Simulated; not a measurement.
Records of electronic-structure calculations.

```xyz
12
Lattice="4.002 0.000 0.000 -2.001 3.466 0.000 0.000 0.000 36.008" Properties=species:S:1:pos:R:3 subject="Surface bands of Ge(111)-(1x1)-In, top site, H below" method="plane-wave DFT, LDA, built-in PAW (and 2 further levels or steps)" program="unnamed code" settings_of_one_run="cutoff 420 eV, 12×12×1 k-mesh, smearing width 0.05 eV, surface Ge(111)-(1x1)-In, top site, H below, PAW set soft 2" cost="5 runs, 30 min in all on 4 threads of Intel Xeon Platinum 8259CL at 2.50GHz (Skylake/Cascade Lake), shared host (the runs of this entry)" notes="The program’s warnings: xc potential rough in thin density. The in-plane lattice is held at a typed value, so part of the relaxation answers the strain against the functional’s own lattice constant. Image-potential states are missing at this level, since the potential falls off too fast in the vacuum." work_function_upper_face="4.87 eV" work_function_lower_face="4.53 eV" largest_split_over_2k_that_stays_linear_in_k="1.07 eV Å" level_with_weight_on_the_outer_layers_nearest_the_fermi_level_at_k="-0.0563 eV" level_with_weight_on_the_outer_layers_nearest_the_fermi_level_at_m="-0.516 eV"
H     0.000    0.000    8.952
Ge    0.000    0.000   10.500
Ge    2.001    1.155   11.317
Ge    2.001    1.155   13.768
Ge    0.000    2.311   14.585
Ge    0.000    2.311   17.018
Ge    0.000    0.000   17.828
Ge    0.000    0.000   20.267
Ge    2.001    1.155   21.076
Ge    2.001    1.155   23.516
Ge    0.000    2.311   24.339
In    0.000    2.311   27.069
```

[Logs are printed without paths, hosts, clocks, repeated set-up lines and the standing remarks that a program may print on its own settings, such as how far it seeks lower states.]

[Hosts, paths, dates, database ids (printed as entryN), source tags and the programs' standing remarks are cut or masked in the printed files.]

[Maps of the electrostatic potential energy from the program leave out the sawtooth potential of an applied field or a dipole correction, so their vacuum need not be flat; planar profiles and work functions include it.]
